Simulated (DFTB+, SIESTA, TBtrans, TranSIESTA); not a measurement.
# Green-function transport: 2,6-naphthalenedithiolate between two Ag chains (relaxed at zero bias, lead layers held), part 2 of 5

Aim: how much does the transmission of 2,6-naphthalenedithiolate between two Ag chains (relaxed at zero bias, lead layers held) hang on the level of theory, and what does each level cost? The current runs along the third cell vector; the first and last atoms are layers of the leads.

SIESTA 5.4.2, TranSIESTA 5.4.2, TBtrans 5.4.2, DFTB+ 25.1 and DFTB+ 25.1, with a numpy script; PBE, numerical atomic orbitals (DZP), PseudoDojo norm-conserving files converted to PSML; other levels are named step by step (the session's first sound run).

So far. Step 2 (Relaxation with the leads held): The path lists 30 of the run's 34 geometries, picked evenly, with step numbers rebuilt afterwards that can be off by one. From the first geometry to the last the energy changes by -0.684 eV. Step 3 (Bulk run of the lead): SIESTA lists orbital radii in bohr. The longest on the lead's atoms, 6.90 bohr, is 3.65 Å, so two such orbitals overlap up to 7.30 Å; the nearest atoms of layers two apart are 10.64 Å apart.

### 4. The junction at zero bias, case PBE, DZP

This step: PBE, numerical atomic orbitals (DZP), PseudoDojo norm-conserving files converted to PSML; open system by non-equilibrium Green functions (TranSIESTA 5.4.2).

System of this step: 2,6-naphthalenedithiolate between two Ag chains as built, then relaxed. The cell holds 28 atoms: 10 Ag, 2 S, 6 H and 10 C. Its edges and angles: a = 12.568 Å, b = 9.007 Å, c = 35.692 Å, α = 90.0°, β = 90.0°, γ = 90.0°. Regions: left electrode layer, 3 atoms (3 Ag); scattering region, 22 atoms (4 Ag, 2 S, 6 H and 10 C); right electrode layer, 3 atoms (3 Ag). Vacuum lies along a and b. The structure's axis is c.

Now the junction itself. A periodic cycle gives a start, then the density is found from Green functions with open boundaries, summed on a complex contour that starts below the deepest valence shell.

DEV.fdf

```
SystemLabel DEV
NumberOfAtoms 28
NumberOfSpecies 4
%block ChemicalSpeciesLabel
  1 47 Ag
  2 16 S
  3 1 H
  4 6 C
%endblock ChemicalSpeciesLabel
LatticeConstant 1.0 Ang
%block LatticeVectors
  12.567940 0.000000 0.000000
  0.000000 9.006822 0.000000
  0.000000 0.000000 35.692027
%endblock LatticeVectors
AtomicCoordinatesFormat Ang
%block AtomicCoordinatesAndAtomicSpecies
  6.283970 4.503411 1.330000 1
  6.283970 4.503411 3.990000 1
  6.283970 4.503411 6.650000 1
  6.059550 4.502510 9.285539 1
  6.333703 5.094437 11.876130 1
  5.001604 5.799935 13.699238 2
  7.582773 5.632013 15.327449 3
  5.395289 5.659225 15.395644 4
  3.239215 5.709375 15.835121 3
  6.689957 5.635205 15.987813 4
  4.250528 5.678724 16.290001 4
  9.070683 5.696395 17.372733 3
  6.863764 5.641949 17.403127 4
  4.398519 5.671168 17.670933 4
  8.169420 5.671166 18.021076 4
  5.704174 5.641950 18.288892 4
  3.497247 5.696400 18.319289 3
  8.317412 5.678726 19.402034 4
  5.877989 5.635210 19.704211 4
  9.328724 5.709376 19.856898 3
  7.172641 5.659232 20.296377 4
  4.985163 5.632020 20.364579 3
  7.566321 5.799946 21.992792 2
  6.234246 5.094435 23.815880 1
  6.508389 4.502507 26.406490 1
  6.283970 4.503411 29.042027 1
  6.283970 4.503411 31.702027 1
  6.283970 4.503411 34.362027 1
%endblock AtomicCoordinatesAndAtomicSpecies
XC.Functional GGA
XC.Authors PBE
PAO.BasisSize DZP
PAO.EnergyShift 0.01 Ry
PAO.SplitNorm 0.15
Mesh.Cutoff 300 Ry
ElectronicTemperature 300 K
Spin non-polarized
MaxSCFIterations 200
SCF.MustConverge true
SCF.DM.Tolerance 0.002
SCF.H.Tolerance 0.03 eV
TS.SCF.DM.Tolerance 0.0001
TS.SCF.H.Tolerance 2.205e-04 Ry
SCF.Mixer.Method Pulay
SCF.Mixer.Weight 0.1
SCF.Mixer.History 10
WriteMullikenPop 1
%block kgrid.MonkhorstPack
  1 0 0 0.0
  0 1 0 0.0
  0 0 5 0.0
%endblock kgrid.MonkhorstPack
%block TS.Elecs
  Left
  Right
%endblock TS.Elecs
%block TS.Elec.Left
  HS ELEC.TSHS
  chemical-potential Left
  semi-inf-direction -A3
  electrode-position 1
  bulk true
  Eta 0.0001 eV
  Out-of-core true
  tbt.Out-of-core false
%endblock TS.Elec.Left
%block TS.Elec.Right
  HS ELEC.TSHS
  chemical-potential Right
  semi-inf-direction +A3
  electrode-position end -1
  bulk true
  Eta 0.0001 eV
  Out-of-core true
  tbt.Out-of-core false
%endblock TS.Elec.Right
%block TS.ChemPots
  Left
  Right
%endblock TS.ChemPots
%block TS.ChemPot.Left
  mu V/2
  contour.eq
    begin
      C-Left
      T-Left
    end
%endblock TS.ChemPot.Left
%block TS.Contour.C-Left
  part circle
  from -110.0 eV + V/2 to -10 kT + V/2
  points 40
  method g-legendre
%endblock TS.Contour.C-Left
%block TS.Contour.T-Left
  part tail
  from prev to inf
  points 10
  method g-fermi
%endblock TS.Contour.T-Left
%block TS.ChemPot.Right
  mu -V/2
  contour.eq
    begin
      C-Right
      T-Right
    end
%endblock TS.ChemPot.Right
%block TS.Contour.C-Right
  part circle
  from -110.0 eV - V/2 to -10 kT - V/2
  points 40
  method g-legendre
%endblock TS.Contour.C-Right
%block TS.Contour.T-Right
  part tail
  from prev to inf
  points 10
  method g-fermi
%endblock TS.Contour.T-Right
TS.Elecs.Neglect.Principal true
TS.Contours.Eq.Pole 2.5 eV
%block TS.Contours.nEq
  neq
%endblock TS.Contours.nEq
%block TS.Contour.nEq.neq
  part line
  from -|V|/2 - 5 kT to |V|/2 + 5 kT
  delta 0.02 eV
  method mid-rule
%endblock TS.Contour.nEq.neq
SaveElectrostaticPotential true
DM.UseSaveDM true
SolutionMethod transiesta
TS.Voltage 0 eV
TS.SCF.dQ.Converge false
TS.Contours.nEq.Eta 0.005 eV
```

Started as:

```sh
OMP_NUM_THREADS=1 mpirun -n 2 siesta DEV.fdf > dzp.scf0.out
```

The log of the run:

```text
[set-up: chosen lines alone; mixer, timer, moment and ruler lines and repeats of a warning are left out throughout]
                           *  WELCOME TO SIESTA  *
reinit: Reading from file DEV.fdf
reinit: System Label: DEV
Semicore shell(s) with  8 electrons included in the valence for Ag
# WARNING: This information might be incomplete!
siesta: System type = chain
initatomlists: Number of atoms, orbitals, and projectors:     28   376   326
redata: Spin configuration                          = none
redata: Mesh Cutoff                                 =   300.0000 Ry
redata: Max. number of SCF Iter                     =      200
Total number of electrons:   248.000000
siesta: k-grid: Number of k-points = 3
ts: Voltage                                         =    0.0000 Volts
ts: Electronic temperature                          =  300.000000 K
ts: Solution method                                 =    BTD
ts:           >> Electrodes <<
ts: >> Left
ts:   Semi-infinite direction for electrode         = negative wrt. E3
ts:   Chemical shift                                =    0.000000 eV
ts:   Electronic temperature                        =  300.000000 K
ts:   Bulk H, S in electrode region                 =    T
ts: >> Right
ts:   Semi-infinite direction for electrode         = positive wrt. E3
ts:   Chemical shift                                =    0.000000 eV
ts:   Electronic temperature                        =  300.000000 K
ts:   Bulk H, S in electrode region                 =    T
ts:            >> Residual contour <<
ts:    Number of poles                              =   16
ts:          >> Equilibrium contour <<
 Left principal cell is perfect!
 Right principal cell is perfect!
Attempting to read DM, EDM from TSDE file... Failed...
Attempting to read DM from file... Failed...
transiesta: Initialization run using siesta
InitMesh: MESH = 144 x 96 x 384 = 5308416
InitMesh: Mesh cutoff (required, used) =   300.000   313.980 Ry
[...]
iscf     Eharris(eV)        E_KS(eV)     FreeEng(eV)     dDmax    Ef(eV) dHmax(eV)
   scf:    1   -43548.461214   -44165.241558   -44165.338352  1.904990 -2.351156 72.830155
   scf:    2   -44043.406350   -44369.731264   -44369.757064  0.779812 -0.900927 53.289934
   scf:    3   -44510.901563   -44462.414307   -44462.414383  0.578837 -2.960268 18.612831
   scf:    4   -44470.453852   -44473.724127   -44473.738349  0.514139 -3.839431  4.566659
   scf:    5   -44472.018184   -44475.340016   -44475.357548  0.280720 -3.941120  5.911553
   scf:    6   -44476.571982   -44476.881121   -44476.909319  0.169972 -4.093171  1.602426
   scf:    7   -44469.747761   -44474.866498   -44474.879689  0.211886 -4.051845  7.351070
   scf:    8   -44469.987565   -44475.928666   -44475.936037  0.360437 -4.255205  5.556061
   scf:    9   -44477.092632   -44476.566178   -44476.582341  0.042977 -4.263571  4.098336
   scf:   10   -44476.990539   -44477.226631   -44477.257441  0.127846 -4.187174  0.657498
   scf:   11   -44477.239455   -44477.233363   -44477.264382  0.002763 -4.188919  0.562738
   scf:   12   -44476.887273   -44477.150330   -44477.177307  0.059007 -4.220733  1.505173
   scf:   13   -44477.272142   -44477.223143   -44477.252379  0.022681 -4.213517  0.768628
   scf:   14   -44477.231956   -44477.246096   -44477.277356  0.028317 -4.204807  0.157906
   scf:   15   -44477.245429   -44477.245775   -44477.277052  0.000573 -4.204213  0.179820
   scf:   16   -44477.247219   -44477.247537   -44477.278480  0.006405 -4.207872  0.034208
   scf:   17   -44477.247484   -44477.247513   -44477.278441  0.000280 -4.208141  0.045314
   scf:   18   -44477.247198   -44477.247453   -44477.278530  0.002243 -4.208844  0.020120
   scf:   19   -44477.247522   -44477.247491   -44477.278545  0.000398 -4.209085  0.006597
SCF Convergence by DM+H criterion
max |DM_out - DM_in|         :     0.0003975424
max |H_out - H_in|      (eV) :     0.0065973299
SCF cycle converged after 19 iterations
[...]
*  WELCOME TO TRANSIESTA  *
[...]
transiesta: Charge distribution, target =    248.00000
Total charge                  [Q]  :    248.00000
Device                        [D]  :    133.66915
Left                          [E1] :    56.63398
Left                 / device [C1] :     0.35707
Right                         [E2] :    56.63398
Right                / device [C2] :     0.35707
Other                         [O]  :      0.34875
Excess charge                [dQ]  : -7.10543E-13
ts-q:         D        E1        C1        E2        C2         dQ
ts-q:   133.868    56.634     0.361    56.634     0.361  0.207E+00
[...]
iscf     Eharris(eV)        E_KS(eV)     FreeEng(eV)     dDmax    Ef(eV) dHmax(eV)
ts-scf:    1   -52874.166150   -52872.908090   -52872.908090  0.059334 -4.209085  0.667884
ts-q:   133.130    56.634     0.356    56.634     0.356 -0.540E+00
ts-scf:    2   -52863.063573   -52868.857845   -52868.857845  0.165527 -4.209085  3.957047
ts-q:   133.737    56.634     0.357    56.634     0.357  0.686E-01
ts-scf:    3   -52874.758852   -52872.181261   -52872.181261  0.145118 -4.209085  0.169585
ts-q:   133.712    56.634     0.355    56.634     0.355  0.379E-01
ts-scf:    4   -52871.715248   -52871.947690   -52871.947690  0.011981 -4.209085  0.066994
ts-q:   133.703    56.634     0.354    56.634     0.354  0.271E-01
ts-scf:    5   -52871.790394   -52871.868832   -52871.868832  0.003702 -4.209085  0.022569
ts-q:   133.692    56.634     0.354    56.634     0.354  0.163E-01
ts-scf:    6   -52871.748168   -52871.808281   -52871.808281  0.003582 -4.209085  0.035941
ts-q:   133.698    56.634     0.354    56.634     0.354  0.227E-01
ts-scf:    7   -52871.880693   -52871.844698   -52871.844698  0.001295 -4.209085  0.005515
ts-q:   133.700    56.634     0.354    56.634     0.354  0.255E-01
ts-scf:    8   -52871.879371   -52871.862125   -52871.862125  0.000627 -4.209085  0.010071
ts-q:   133.699    56.634     0.354    56.634     0.354  0.239E-01
ts-scf:    9   -52871.850700   -52871.856368   -52871.856368  0.000412 -4.209085  0.001292
ts-q:   133.699    56.634     0.354    56.634     0.354  0.240E-01
ts-scf:   10   -52871.857955   -52871.857164   -52871.857164  0.000060 -4.209085  0.001144
SCF Convergence by DM+H criterion
max |DM_out - DM_in|         :     0.0000604275
max |H_out - H_in|      (eV) :     0.0011444685
     Q(TS) - Q(dev)          :     0.0240203306
SCF cycle converged after 10 iterations
[...]
siesta: E_KS(eV) =           -44477.5492
[...]
Max    0.207171    constrained
[...]
Max    0.182050    constrained
[...]
transiesta: Charge distribution, target =    248.00000
Total charge                  [Q]  :    248.02402
Device                        [D]  :    133.69878
Left                          [E1] :    56.63398
Left                 / device [C1] :     0.35427
Right                         [E2] :    56.63398
Right                / device [C2] :     0.35427
Other                         [O]  :      0.34875
Excess charge                [dQ]  :  2.40203E-02
[...]
siesta: Final energy (eV):
siesta:  Band Struct. =   -6745.600941
siesta:       Kinetic =   15926.116679
siesta:       Hartree =   39044.510915
siesta:         Edftu =       0.000000
siesta:       Eso     =       0.000000
siesta:    Ext. field =       0.000000
siesta:         Exch. =   -6707.171265
siesta:         Corr. =    -404.092299
siesta:     Bulk bias =       0.000000
siesta:   Exch.-corr. =   -7111.263564
siesta:  Ion-electron =  -94616.604154
siesta:       Ion-ion =    2279.690902
siesta:       Ekinion =       0.000000
siesta: D3 dispersion =       0.000000
siesta:         Total =  -44477.549222
ts:         E-dN  =       0.000000
ts:     Band Stru =   -3114.871190
ts:       Kinetic =    7205.986609
ts:      Ion-elec =  -94290.782026
ts:         Total =  -52871.857164
siesta:         Fermi =      -4.209085
siesta: Atomic forces (eV/Ang):
siesta:      1    0.002878   -0.000919    0.022093
siesta:      2   -0.029392   -0.006020   -0.054234
siesta:      3    0.158013    0.073084    0.207149
siesta:      4   -0.142626   -0.028730   -0.182050
siesta:      5   -0.001474    0.031738   -0.042916
siesta:      6    0.002190    0.022863    0.001738
siesta:      7    0.003234   -0.000744   -0.001444
siesta:      8   -0.003168   -0.008342   -0.015708
siesta:      9    0.002544   -0.011084   -0.006376
siesta:     10   -0.008918    0.003889    0.009978
siesta:     11    0.001089   -0.028674   -0.000018
siesta:     12   -0.011667   -0.021266   -0.000493
siesta:     13    0.009347   -0.005758   -0.009258
siesta:     14    0.012758   -0.019815   -0.003832
siesta:     15   -0.012988   -0.019809    0.005423
siesta:     16   -0.009283   -0.005745    0.009411
siesta:     17    0.012052   -0.021274    0.000208
siesta:     18   -0.001472   -0.028683   -0.001352
siesta:     19    0.007986    0.003883   -0.010267
siesta:     20   -0.002367   -0.011078    0.006542
siesta:     21    0.003842   -0.008352    0.016049
siesta:     22   -0.002965   -0.000743    0.001241
siesta:     23   -0.002118    0.022914   -0.001945
siesta:     24    0.001381    0.031687    0.043072
siesta:     25    0.142622   -0.028717    0.182008
siesta:     26   -0.158009    0.073084   -0.207171
siesta:     27    0.029392   -0.006020    0.054235
siesta:     28   -0.002878   -0.000919   -0.022094
siesta: ----------------------------------------
siesta:    Tot    0.000003    0.000451   -0.000011
[...]
WARNING: BASIS_ENTHALPY and BASIS_HARRIS_ENTHALPY files are deprecated. They will be removed in future releases.
[...]
Mulliken Atomic Populations:
Atom #   charge [q] valence [e]  Species
     1     0.005032   18.994968  Ag
     2    -0.013751   19.013751  Ag
     3     0.023234   18.976766  Ag
     4    -0.054591   19.054591  Ag
     5     0.059539   18.940461  Ag
     6    -0.109371    6.109371  S
     7    -0.223725    1.223725  H
     8     0.123622    3.876378  C
     9    -0.225747    1.225747  H
    10     0.157166    3.842834  C
    11     0.191498    3.808502  C
    12    -0.219777    1.219777  H
    13     0.080701    3.919299  C
    14     0.194158    3.805842  C
    15     0.194161    3.805839  C
    16     0.080700    3.919300  C
    17    -0.219774    1.219774  H
    18     0.191501    3.808499  C
    19     0.157163    3.842837  C
    20    -0.225748    1.225748  H
    21     0.123622    3.876378  C
    22    -0.223723    1.223723  H
    23    -0.109374    6.109374  S
    24     0.059538   18.940462  Ag
    25    -0.054588   19.054588  Ag
    26     0.023233   18.976767  Ag
    27    -0.013751   19.013751  Ag
    28     0.005032   18.994968  Ag
--------------------
 Total    -0.024020
[...]
dhscf: Vacuum level (max, mean) =    0.465094    0.089816 eV
[...]
Job completed
Job completed
```

The job ended after 1.7 min (2 MPI ranks of Intel Xeon Platinum 8559C (Emerald Rapids), shared host; peak memory 1.1 GiB).

This step gave:

- orbitals: 376
- excess charge of the open region: 0.024 e

The open region is not held to a fixed charge; it ends 0.024 electron over neutrality, which is small.

(Continued in part 3 of 5.)

[Logs are printed without paths, hosts, clocks, repeated set-up lines and the standing remarks that a program may print on its own settings, such as how far it seeks lower states.]

[Hosts, paths, dates, database ids (printed as entryN), source tags and the programs' standing remarks are cut or masked in the printed files.]

[The hand estimate by Mott's formula is printed only where it lies within 25 % of the full integral.]
